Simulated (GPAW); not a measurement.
# Zr2NOS MXene monolayer: dipole along the normal against field, fitted and tested on a withheld row

System: Zr2NOS MXene monolayer, 1 S, 2 Zr, 1 N and 1 O in the cell. Cell as run: a = 3.304, b = 3.304, c = 19.233 Å, angles 90.0, 90.0, 120.0°, 5 atoms. From the study “Zr2NOS MXene monolayer in an electric field”.

Method: GPAW, PAW setups; layer in a repeated cell with vacuum, relaxation of atoms and in-plane cell; induced dipole against applied field (GPAW 26.7.0). Settings shared by all rows: cutoff 500 eV. The relaxation of atoms and cell ran in a fully periodic cell without the dipole layer, so the atoms of this polar layer felt a small spurious field. The cell holds an odd number of electrons, so without spin polarisation it must come out metallic and without a moment, whatever its true state. The layer's cell and atoms come from the relaxation; spin-orbit coupling and temperature are left out.

The table, with one value held back:

| field (V/Å) | dipole along the normal (e·Å) |
| --- | --- |
| -0.2 | -0.0097 |
| -0.1 | 0.0251 |
| -0.05 | 0.0424 |
| 0 | 0.0599 |
| 0.05 | 0.0771 |
| 0.1 | 0.0945 |
| 0.2 | 0.1292 |
| 0.3 | ? |

Fit the rows given and predict the dipole along the normal at field = 0.3 V/Å.

**Law.** In a weak field the induced dipole is proportional to the field, so the points should lie on a straight line whose intercept is the permanent dipole. In symbols, p = c0 + c1 F, with dipole along the normal in e·Å.

**Fit.** Least squares on 7 rows: the means are -3.9651e-18 for F and 0.0597857 for the value; the sums about the means are Sxx = 0.105 and Sxy = 0.036455. So c1 = Sxy/Sxx = 0.34719 and c0 = 0.0597857 − c1 × (-3.9651e-18) = 0.059786.

```
field (V/Å)  computed       fit  computed − fit
       -0.2   -0.0097  -0.00965        -0.00005
       -0.1    0.0251   0.02507         0.00003
      -0.05    0.0424   0.04243        -0.00003
          0    0.0599   0.05979         0.00011
       0.05    0.0771   0.07715        -0.00005
        0.1    0.0945   0.09451        -0.00001
        0.2    0.1292   0.12922        -0.00002
```

The slope, 0.347 e Å²/V, is the response of the cell; times 14.40 eV Å it is a polarisability volume α of 5 Å³. Over the cell's area of 9.457 Å², 4πα/A = 6.64 Å, which in a slab model is d (1 − 1/ε).

**Prediction.** At field = 0.3 V/Å the law predicts 0.16394 e·Å. The computed value is 0.1640 e·Å, within one unit of its last digit of the prediction. The row lies beyond the fitted rows, so this is an extrapolation. The miss is of the size of the rounding of the printed values.

Wall times in the study that this comes from, which may hold more runs than are used here (GPAW, whole script, PBE, Zr2SNO, 5 atoms, k-mesh 12×12, cutoff 500 eV): 8 runs, 42 s to 2.3 min each, on 1 thread of AMD EPYC 9B14 (Zen 4), shared host.

[Logs are printed without paths, hosts, clocks, repeated set-up lines and the standing remarks that a program may print on its own settings, such as how far it seeks lower states.]

[Hosts, paths, dates, database ids (printed as entryN), source tags and the programs' standing remarks are cut or masked in the printed files.]
